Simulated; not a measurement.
Records of electronic-structure calculations.

```json
{"subject": "NaCaF3 (built on the sites of a database entry of CsCaF3): phonons and vibrational spectra", "lattice_ang": [[4.3978, 0.0, 0.0], [0.0, 4.3978, 0.0], [0.0, 0.0, 4.3978]], "atoms": [["Na", 0.0, 0.0, 0.0], ["Ca", 0.5, 0.5, 0.5], ["F", 0.0, 0.5, 0.5], ["F", 0.5, 0.0, 0.5], ["F", 0.5, 0.5, 0.0]], "method": "DFT PBE+D3(BJ), scalar-relativistic, plane waves, PAW", "program": "unnamed code", "settings_of_one_run": "cutoff 420 eV, 6×6×6 k-mesh, 2×2×2 q-mesh, fixed occupations", "cost": "5 runs, 8.4 min in all on 4 threads of Arm Neoverse N1, shared host (the runs of this entry)", "notes": "The structure was built from a prototype and need not be the compound’s stable phase. The program’s warnings: vibrations at or below zero. In the phonons the program treats the change of the C6 weights of the dispersion term with coordination only in part. The starting cell was built on a prototype and not taken from a measurement, so the phase need not exist. With the macroscopic field of the longitudinal modes the top of the zone-centre spectrum lies at 538 cm⁻¹, against 448 cm⁻¹ without it. The q mesh stands for a supercell only 8.8 Å across, so branches between the solved wavevectors are rough. These are harmonic frequencies at zero temperature: anharmonic shifts, linewidths and thermal expansion are left out.", "results": {"space_group_after_relaxation_within_0p01_a": "Pm-3m", "volume_per_atom": "17.0 Å³", "gap_on_the_k_mesh": "5.07 eV", "highest_optical_mode_at_the_zone_centre_no_lo_to_term": "448 cm⁻¹", "top_of_the_zone_centre_spectrum_with_the_field": "538 cm⁻¹", "lowest_optical_zone_centre_mode": "-125 cm⁻¹", "mean_high_frequency_dielectric_constant": "1.96", "largest_born_charge_third_of_the_trace": "2.27 e", "lowest_mode_on_the_q_mesh_acoustic_modes_at_gamma_apart": "-138 cm⁻¹", "highest_frequency_on_the_path_or_at_a_solved_wavevector": "538 cm⁻¹", "imaginary_modes_on_the_2x2x2_q_mesh": "yes"}}
```

[Logs are printed without paths, hosts, clocks, repeated set-up lines and the standing remarks that a program may print on its own settings, such as how far it seeks lower states.]

[Hosts, paths, dates, database ids (printed as entryN), source tags and the programs' standing remarks are cut or masked in the printed files.]
